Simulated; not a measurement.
# Glassy 66SiO2-6Al2O3-14Na2O-14Li2O (mol %) (109 atoms): where an added charge goes, part 2 of 4

Aim: add and remove one electron in glassy 66SiO2-6Al2O3-14Na2O-14Li2O (mol %) (109 atoms), with atoms held and relaxed, and read trapping energy and localisation.

Kohn-Sham DFT, PBE, PAW (set soft_2), plane waves.

The cell: 23 Si, 4 Al, 10 Na, 10 Li and 62 O. The quench rate of 50 K/ps far exceeds what a furnace or splat quench reaches. The starting topology of bonds comes from the classical model. The Brillouin zone is sampled at Γ only, in a cell whose shortest periodic width is 11 Å.

So far. Step 2 (Single point at the start): The r.m.s. force at the start is 0.87 eV/Å. Step 3 (Relaxation): The relaxation converged after 21 steps, 6.23 eV below its start, with a largest force component of 0.036 eV/Å.

### Step 4. Single point at the relaxed geometry

One more single point at the end of the walk gives the fuller output and checks the residual forces.

Input file input.yaml:

```yaml
crystal:
  lattice:
    - [11.07229, 0.0, 0.0]
    - [0.0, 11.07229, 0.0]
    - [0.0, 0.0, 11.07229]
  atoms:
    - { symbol: Si, position: [0.01255, 0.46942, 0.18066] }
    - { symbol: Si, position: [0.23952, 0.33944, 0.2773] }
    - { symbol: Si, position: [0.60105, 0.16117, 0.07126] }
    - { symbol: Si, position: [0.61674, 0.44514, 0.47545] }
    - { symbol: Si, position: [0.24637, 0.71074, 0.37116] }
    - { symbol: Si, position: [0.97275, 0.88188, 0.90533] }
    [... 97 atom lines left out ...]
    - { symbol: O, position: [0.54679, 0.08059, 0.41976] }
    - { symbol: O, position: [0.08242, 0.84123, 0.00576] }
    - { symbol: O, position: [0.16304, 0.10049, 0.42209] }
    - { symbol: O, position: [0.94692, 0.25309, 0.51628] }
    - { symbol: O, position: [0.9422, 0.57737, 0.25226] }
    - { symbol: O, position: [0.57456, 0.73124, 0.40595] }
kpoints:
  mp_grid: { grid: [1, 1, 1] }
hamiltonian:
  xc: pbe
scf:
  occupations: { method: gaussian, width: 0.025 }
output:
  forces: true
  stress: true
  populations: true
  dos:
    method: { smearing: { sigma: 0.15 } }
    de: 0.1
    projected: { site_lists: { Al: [Al], Li: [Li], Na: [Na], O: [O], Si: [Si] } }
  eigenvalues: true
  write_density: true
  write_potential: true
  volumetric_format: npy
```

Command:

```bash
$ dft run input.yaml --threads 4 --pin off --max-ram 8192MiB --backend cpu --events-out ev --progress --plain --runs-dir out
```

Numbers of over 12 decimals in the logs are rounded to 6 here.

Output:

```text
[...]
Crystal: 109 atoms, lattice volume = 1357.414 Å³
Basis set: ecut = 420 eV, 26745 PW (Γ), exchange–correlation on 150×150×150 points (8 copies of the dense FFT grid, shifted against one another)
Bands: 407, of which v1, the nominal top of the filled ones, is band 298 counted from 1 (297 counted from 0)
Symmetry: 1 space group operations
[...]
k-points: 1
[...]
SCF iter   1: F=—  HF=-68987.091522 eV  |F-HF|=—  |Δ(HF+E_count)|=         —  Δρ=1.91e-3  dr2=8.22e-2  ethr=1.77e-3  ⟨swp⟩=6.0  Hψ=1761  notcnv=0  defer=39
[...]
SCF iter   9: F=-68987.085037 eV  HF=-68987.085037 eV  |F-HF|=1.64e-9  |Δ(HF+E_count)|=   6.47e-8  Δρ=2.11e-6  dr2=5.19e-8  ethr=1.68e-11  ⟨swp⟩=17.0  Hψ=3319  notcnv=0
SCF 1 converged in 9 iterations: F = -68987.085037 eV  dr2 = 5.19e-8
[...]
WARN: The input density's exchange-correlation potential varies sharply where the density is thin. Do not read a vacuum level from v_tot or v_xc, or from such a field of the output density. On a cell that repeats whose density bears no net charge and no dipole along the vacuum's axis use v_es (v_loc + v_h of the components); [...]
SCF converged after 9 iterations
Free energy (F): -68987.085037 eV
[...]
Internal energy: -68987.085037 eV  (E = F + TS)
E sigma→0 (E₀):  -68987.085037 eV
Fermi energy:    5.807141 eV
[...]
--- Forces (eV/Å), atoms counted from 1 ---
  atom   1  Si     0.00338005    -0.00343090    -0.00072269
  atom   2  Si    -0.00202772     0.00541174     0.00053326
  atom   3  Si    -0.00933632    -0.01223647    -0.01160250
  atom   4  Si    -0.01291346     0.02591279    -0.01388236
  atom   5  Si     0.00636161     0.00504984    -0.00648412
  atom   6  Si     0.00139604     0.01076301     0.01456609
  atom   7  Si    -0.00258282    -0.01295624     0.01880466
  atom   8  Si    -0.01718480    -0.00081121     0.00379844
  atom   9  Si    -0.01417266    -0.01264564    -0.01310868
  atom  10  Si     0.00810591    -0.00012914    -0.00966041
  atom  11  Si    -0.00227636     0.01562833     0.00848504
  atom  12  Si     0.01042103     0.00477996    -0.00851766
  atom  13  Si     0.00785810    -0.00832928    -0.01152498
  atom  14  Si    -0.00454235    -0.00874757    -0.00886527
[...]
atom 108  O      0.00391763    -0.00268876     0.00187748
  atom 109  O      0.00272815    -0.00480797    -0.00822643
  max |Σ_I F_I| component: 1.43e-4 eV/Å
--- Stress (GPa, compression-positive) ---
        2.061257      -0.093887      -0.583048
       -0.093884       3.332192      -0.277677
       -0.583044      -0.277679       0.341208
  P = ⅓ Tr σ = 1.9116 GPa (19.116 kbar)
--- Band table (eV) ---
[...]
--- Löwdin populations: 109 sites ---
  site symbol       q [e]
     0     Si      2.2865
     1     Si      2.2655
     2     Si      2.3480
[...]
108      O      6.9268
  spilling = 0.010718 (of n_electrons = 596.000000)
```

Wall time 43 s (4 threads of Arm Neoverse N1, shared host); peak memory 1.9 GiB; 2.8 min of CPU time.

The program notes that the exchange-correlation potential is rough where the density is thin.

Read from the output:

```yaml
free_energy: -68987.0850 eV
free_energy_per_atom: -632.9090 eV/atom
scf_cycles: 9
pressure: 1.912 GPa
r_m_s_force_component: 0.00723 eV/Å
longest_force: 0.03806 eV/Å
fermi_energy: 5.807 eV
spacing_of_highest_filled_and_lowest_empty_level: 2.997 eV
spilling_of_the_projection: 0.01072
```

Löwdin charges by element (they lack the spilled electrons, 0.059 e an atom on average):

| element | coordination | atoms | mean charge (e) | spread | least | most |
| --- | --- | --- | --- | --- | --- | --- |
| Al | all | 4 | 1.29 | 0.0414 | 1.23 | 1.34 |
| Li | all | 10 | 0.797 | 0.0156 | 0.771 | 0.825 |
| Na | all | 10 | 0.815 | 0.0099 | 0.799 | 0.830 |
| O | all | 62 | -0.863 | 0.0843 | -1.10 | -0.747 |
| Si | all | 23 | 1.68 | 0.0495 | 1.55 | 1.75 |

States in the cell by windows of 1 eV, zero at the Fermi level; the larger projections on atomic orbitals stand beside the total:

| from (eV) | to (eV) | total | O p | Si p |
| --- | --- | --- | --- | --- |
| -10 | -9 | 18.7 | 13.6 | 2.6 |
| -9 | -8 | 27.1 | 20.8 | 4.6 |
| -8 | -7 | 25.8 | 20.0 | 2.9 |
| -7 | -6 | 47.5 | 39.3 | 3.8 |
| -6 | -5 | 63.5 | 56.2 | 2.8 |
| -5 | -4 | 75.2 | 70.0 | 1.6 |
| -4 | -3 | 63.1 | 59.6 | 1.2 |
| -3 | -2 | 21.1 | 20.3 | 0.3 |
| -2 | -1 | 4.0 | 3.7 | 0.1 |
| -1 | 1 | 0.0 | 0.0 | 0.0 |
| 1 | 2 | 2.0 | 0.0 | 0.0 |
| 2 | 3 | 3.2 | 0.4 | 0.4 |
| 3 | 4 | 12.7 | 1.4 | 1.6 |
| 4 | 5 | 28.0 | 3.1 | 6.6 |

Between -26 and -10 eV lie 210 more states.

The stored curve holds about 556 of the 596 electrons; the rest, give or take the few that broadening carries across the Fermi level, lie in deeper levels below its range.

The levels nearest the highest filled one (over half full), pooled over k-points and spins:

| level less the highest filled one (eV) | occupation |
| --- | --- |
| -1.06 | 2 |
| -1.04 | 2 |
| -0.835 | 2 |
| -0.786 | 2 |
| -0.265 | 2 |
| 0 | 2 |
| 3.00 | 0 |
| 4.38 | 0 |
| 4.54 | 0 |
| 4.60 | 0 |
| 4.82 | 0 |
| 4.93 | 0 |

Valence density in the bc plane at fractional x = 0.587, with atoms of Si and Na and Li and O within 0.2 Å of it. It is the smooth field of the valence electrons, not physical close to the nuclei.

Ten steps, logarithmic in the rise over the least value, from '_' (0 e/Å³) to '@' (16 e/Å³), each cell a mean:
```
........::::--::..__________________________..==##%%##++::....
________................____________________..--++****==::..__
________________..==##**==________________......::--::::......
....____________::##@@@@**..__________..==####==..______....::
::..____________..++%%%%++..__________..**@@@@**..______..::::
............______..::::..____________..==####==..________....
..::--====--..____________________________......______________
..--++####++::________________________________________________
..--++####++::__________........____________......____________
..::--====--..________..::----..____________..::::..__________
__....::....__________::------::..__________..====..__________
....::....__________..::::--::::..________....::::____________
..--====::..______....::::........______..--====--..__________
::++****==..______....::::::----::..__..::++####++--..______..
::==++++--....::::......::==++++--..__..::++####++--....____..
::::--::....==##**::__..::==****==::____..--==++==::::::::::..
::..........--**++..____..--++++--..______..::::::::--==++==--
::::::------::..__________..::::..____________....::==##%%##==
::..--==++++--..__________________....____________..==**##**==
....::==++==--..________________..::::....__....____::--==--::
__..::------::....____________..::::::::..--****::____......__
....::::..........______________..::::....==####--____________
..::::::....::::..________________....____..----::::::..____..
..::::::::----::..__________________________..--++**++--......
```
Columns run along b (11.1 Å), rows up along c (11.1 Å). Atoms in or near the plane, at fractional coordinates: Si at (0.16, 0.07), Na at (0.34, 0.84), Na at (0.70, 0.80), Li at (0.73, 0.11), O at (0.82, 0.97), O at (0.91, 0.25), O at (0.12, 0.66), O at (0.73, 0.41).

Electrostatic potential energy in the bc plane at fractional x = 0.587, with atoms of Si and Na and Li and O within 0.2 Å of it. With pseudopotentials it is smooth inside the atoms' cores, unlike the true potential.

Ten even steps from '_' (-39 eV) to '@' (10 eV), each cell a mean:
```
@@@@@@%%%%%%%%@@@@@@@@@@@@@@@@@@@@@@@@@@@@@@@@%%::__..**%%%%@@
@@@@@@@@@@@@@@@@@@%%%%%%%%@@@@@@@@@@@@@@@@@@@@@@++::==%%%%%%%%
@@@@@@@@@@@@@@@@%%**----**%%@@@@@@@@@@@@@@%%%%@@@@@@@@@@@@@@@@
@@@@@@@@@@@@@@@@%%::____--%%@@@@@@@@@@%%**----**%%@@@@@@@@@@@@
@@@@@@@@@@@@@@@@%%++....++%%@@@@@@@@@@%%--____--%%@@@@@@@@@@@@
@@@@@@@@@@@@@@@@@@%%####%%@@@@@@@@@@@@%%**::::**%%@@@@@@@@@@@@
@@@@%%****%%@@@@@@@@@@@@@@@@@@@@@@@@@@@@%%%%%%@@@@@@@@@@@@@@@@
@@%%==____++@@@@@@@@@@@@@@@@@@@@@@@@@@@@@@@@@@@@@@@@@@@@@@@@@@
@@%%==____++@@@@@@@@@@@@@@@@@@@@@@@@@@@@@@@@@@@@@@@@@@@@@@@@@@
@@%%%%**##@@@@@@@@@@@@@@@@%%%%@@@@@@@@@@@@@@%%####%%@@@@@@@@@@
%%%%%%%%@@@@@@@@@@@@@@@@##****##%%@@@@@@@@@@%%++++##@@@@@@@@@@
@@%%%%%%@@@@@@@@@@@@@@##==..__--##%%@@@@@@@@@@%%%%@@@@@@@@@@@@
@@%%####@@@@@@@@@@@@@@##::____..**%%@@@@@@@@####@@@@@@@@@@@@@@
@@++::--%%@@@@@@@@@@@@%%++::::==##@@@@@@@@++....++@@@@@@@@@@@@
@@##==++%%%%##**##%%@@@@%%**==++%%@@@@@@@@==____==%%@@@@@@@@@@
%%%%%%%%@@%%++::--**@@@@@@**::::##@@@@@@@@@@##**####%%%%@@@@%%
**####%%@@%%**====##@@@@@@%%****%%@@@@@@@@@@@@%%######**++**##
####%%%%%%%%%%%%%%%%@@@@@@@@@@@@@@@@@@@@@@@@@@@@%%%%**..__..**
%%%%%%**==**%%@@@@@@@@@@@@@@@@@@@@@@@@@@@@@@@@@@@@@@##::__::##
@@@@%%##==**%%@@@@@@@@@@@@@@@@@@@@@@@@@@@@%%%%%%%%@@@@%%##%%@@
@@@@%%**==--++##%%@@@@@@@@@@@@@@@@@@@@@@@@**--==##@@@@@@@@@@@@
@@@@##--______++%%@@@@@@@@@@@@@@@@@@@@@@%%++::--**@@@@@@@@@@@@
@@%%##::______++%%@@@@@@@@@@@@@@@@@@@@@@@@%%**##%%@@@@@@@@@@@@
@@@@%%**--::==##@@@@@@@@@@@@@@@@@@@@@@@@@@@@@@@@++--++%%@@@@@@
```
Columns run along b (11.1 Å; values clipped at the 3rd and 97th percentile), rows up along c (11.1 Å). Atoms in or near the plane, at fractional coordinates: Si at (0.16, 0.07), Na at (0.34, 0.84), Na at (0.70, 0.80), Li at (0.73, 0.11), O at (0.82, 0.97), O at (0.91, 0.25), O at (0.12, 0.66), O at (0.73, 0.41).

Filled and empty levels are parted by 3.00 eV (at Γ alone); a semilocal functional tends to put such gaps too low. In a disordered cell it changes from sample to sample, and tail or defect levels can set it. Mean Löwdin charges: Al +1.29, Li +0.80, Na +0.82, O -0.86, Si +1.68 e (they miss 1.1 % of the electrons, so they add up to more than the cell's charge).

### Step 5. An extra electron, atoms held

The electron count changes by one with the atoms held: a vertical process, on a uniform background, with spin and a narrow Fermi–Dirac smearing. Its energy against the neutral cell hangs on the program's zero of potential.

Input file input.yaml:

```yaml
crystal:
  lattice:
    - [11.07229, 0.0, 0.0]
    - [0.0, 11.07229, 0.0]
    - [0.0, 0.0, 11.07229]
  atoms:
    [... the 109 atom lines of step 4 ...]
total_charge: -1
kpoints:
  mp_grid: { grid: [1, 1, 1] }
hamiltonian:
  xc: pbe
scf:
  occupations: { method: fermi_dirac, width: 0.01 }
  lower_state_search: "off"
output:
  forces: true
  stress: true
  populations: intrinsic
  dos:
    method: { smearing: { sigma: 0.1 } }
    de: 0.1
    projected: { site_lists: { Al: [Al], Li: [Li], Na: [Na], O: [O], Si: [Si] } }
  eigenvalues: true
  write_density: true
  write_potential: true
  volumetric_format: npy
magnetization:
  spin_polarized: true
  initial_magnetization: 1
```

Output:

```text
[...]
Crystal: 109 atoms, lattice volume = 1357.414 Å³
Basis set: ecut = 420 eV, 26745 PW (Γ), exchange–correlation on 150×150×150 points (8 copies of the dense FFT grid, shifted against one another)
Bands: 408, of which v1, the nominal top of the filled ones, is band 299 counted from 1 (298 counted from 0)
Symmetry: 1 space group operations
[...]
k-points: 1
[...]
Starting moments: Σ|m| = 1 μB on 109 of 109 sites
[...]
SCF iter   1: F=—  HF=-69046.555374 eV  |F-HF|=—  |Δ(HF+E_count)|=         —  Δρ=5.30e-2 (↑5.23e-2 ↓5.30e-2)  dr2=1.93e2  dr2_m=2.40e-2  M=1.000 μB ∫|m|=1.007 μB  β_m=1.00  ethr=3.10e-3  ⟨swp⟩=7.0  Hψ=3491  notcnv=0  defer=76
[...]
spin=Collinear: Resta preconditioning applied to the charge; magnetization (m = ρ↑ − ρ↓) channel mixes plain (no charge-response kernel on spin).
SCF iter   2: F=—  HF=-69002.955427 eV  |F-HF|=—  |Δ(HF+E_count)|=         —  Δρ=2.80e-2 (↑2.79e-2 ↓2.80e-2)  dr2=6.77e1  dr2_m=9.80e-4  M=1.000 μB ∫|m|=1.031 μB  β_m=0.30  ethr=3.10e-3  ⟨swp⟩=2.5  Hψ=1517  notcnv=0  defer=206
[...]
SCF iter   8: F=—  HF=-68979.801695 eV  |F-HF|=—  |Δ(HF+E_count)|=   1.08e-2  Δρ=3.90e-4 (↑3.90e-4 ↓3.66e-4)  dr2=4.49e-3  dr2_m=5.74e-4  M=0.747 μB ∫|m|=0.772 μB  β_m=0.30  ethr=3.12e-6  ⟨swp⟩=3.0  Hψ=1225  notcnv=0  defer=206
[...]
spin-set hold released at iteration 8 (site moments contracting): the magnetisation degrees of freedom join the quasi-Newton model from the next iteration; the mixer history was flushed
SCF iter   9: F=—  HF=-68979.804151 eV  |F-HF|=—  |Δ(HF+E_count)|=   2.46e-3  Δρ=2.90e-4 (↑2.90e-4 ↓2.53e-4)  dr2=2.85e-3  dr2_m=3.04e-4  M=0.739 μB ∫|m|=0.764 μB  β_m=0.65  ethr=7.52e-7  ⟨swp⟩=2.0  Hψ=894  notcnv=0  defer=206
SCF iter  10: F=—  HF=-68979.809133 eV  |F-HF|=—  |Δ(HF+E_count)|=   4.98e-3  Δρ=7.76e-5 (↑7.76e-5 ↓6.92e-5)  dr2=4.52e-4  dr2_m=1.32e-5  M=0.685 μB ∫|m|=0.712 μB  β_m=0.74  ethr=4.78e-7  ⟨swp⟩=2.5  Hψ=1206  notcnv=0  defer=206
[...]
SCF iter  19: F=-68979.807556 eV  HF=-68979.807556 eV  |F-HF|=5.68e-9  |Δ(HF+E_count)|=   2.10e-7  Δρ=9.02e-7 (↑8.41e-7 ↓9.02e-7)  dr2=2.17e-8  dr2_m=2.68e-9  M=0.409 μB ∫|m|=0.424 μB  β_m=0.85  ethr=1.33e-11  ⟨swp⟩=7.0  Hψ=5102  notcnv=0
SCF iter  20: F=-68979.807556 eV  HF=-68979.807556 eV  |F-HF|=2.39e-9  |Δ(HF+E_count)|=   3.46e-8  Δρ=3.95e-7 (↑3.95e-7 ↓3.86e-7)  dr2=6.27e-9  dr2_m=1.97e-10  M=0.407 μB ∫|m|=0.421 μB  ethr=3.64e-12  ⟨swp⟩=6.0  Hψ=4984  notcnv=0
SCF 1 converged in 20 iterations: F = -68979.807556 eV  dr2 = 6.27e-9
[...]
SCF converged after 20 iterations
Magnetization: 0.4065 μB (298.7033 up, 298.2967 down)
Absolute magnetization: 0.4215 μB (∫|ρ↑−ρ↓|, with the PAW one-centre terms)
[...]
Per-site moments (μB) at R_I (Å): [(0.000322113, 0.663574), (0.000599547, 0.670805), (0.000388681, 0.655557), (0.000329374, 0.665909), (0.000965719, [...]
Free energy (F): -68979.807556 eV
[...]
Internal energy: -68979.795394 eV  (E = F + TS)
E sigma→0 (E₀):  -68979.801475 eV
Entropy (-TS):   -0.012162 eV (-0.112 meV/atom)
Fermi energy:    7.272651 eV
[...]
Σ components = -68979.807556   (vs F -68979.807556, Δ=0.00e0)
--- Forces (eV/Å), atoms counted from 1 ---
  atom   1  Si     0.04309283    -0.04788663    -0.01018591
  atom   2  Si     0.02991874    -0.11578810    -0.03637053
  atom   3  Si    -0.12442687     0.00403957    -0.07646447
  atom   4  Si    -0.01340464    -0.03790877    -0.05407480
[...]
atom 109  O      0.00176239    -0.01989206     0.01694800
  max |Σ_I F_I| component: 4.59e-5 eV/Å
--- Stress (GPa, compression-positive) ---
        2.196097      -0.108377      -0.549129
       -0.108373       3.450882      -0.274280
       -0.549125      -0.274282       0.608184
  P = ⅓ Tr σ = 2.0851 GPa (20.851 kbar)
--- Band table (eV) ---
[...]
--- intrinsic populations: 109 sites ---
  site symbol       q [e]    m [muB]
     0     Si      2.3078     0.0017
     1     Si      2.2914     0.0032
     2     Si      2.3683     0.0020
[...]
108      O      7.0392     0.0007
  spilling = 0.000000 (of n_electrons = 597.000000)
```

The job ended after 2.7 min (4 threads; peak memory 3.1 GiB; 11 min of CPU time).

An extra electron, atoms held: the energy stands 7.28 eV above that of the reference, with a moment of 0.41 μB. An odd electron should give 1 μB; this run ended with the carrier shared between both spins.

The levels nearest the highest filled one (over half full), pooled over k-points and spins:

| level less the highest filled one (eV) | occupation |
| --- | --- |
| -3.33 | 1 |
| -3.07 | 1 |
| -3.07 | 1 |
| 0 | 0.703 |
| 0.0173 | 0.297 |
| 1.39 | 0 |
| 1.41 | 0 |
| 1.55 | 0 |

(Part 2 of 4 ends here.)

[Logs are printed without paths, hosts, clocks, repeated set-up lines and the standing remarks that a program may print on its own settings, such as how far it seeks lower states.]

[Hosts, paths, dates, database ids (printed as entryN), source tags and the programs' standing remarks are cut or masked in the printed files.]
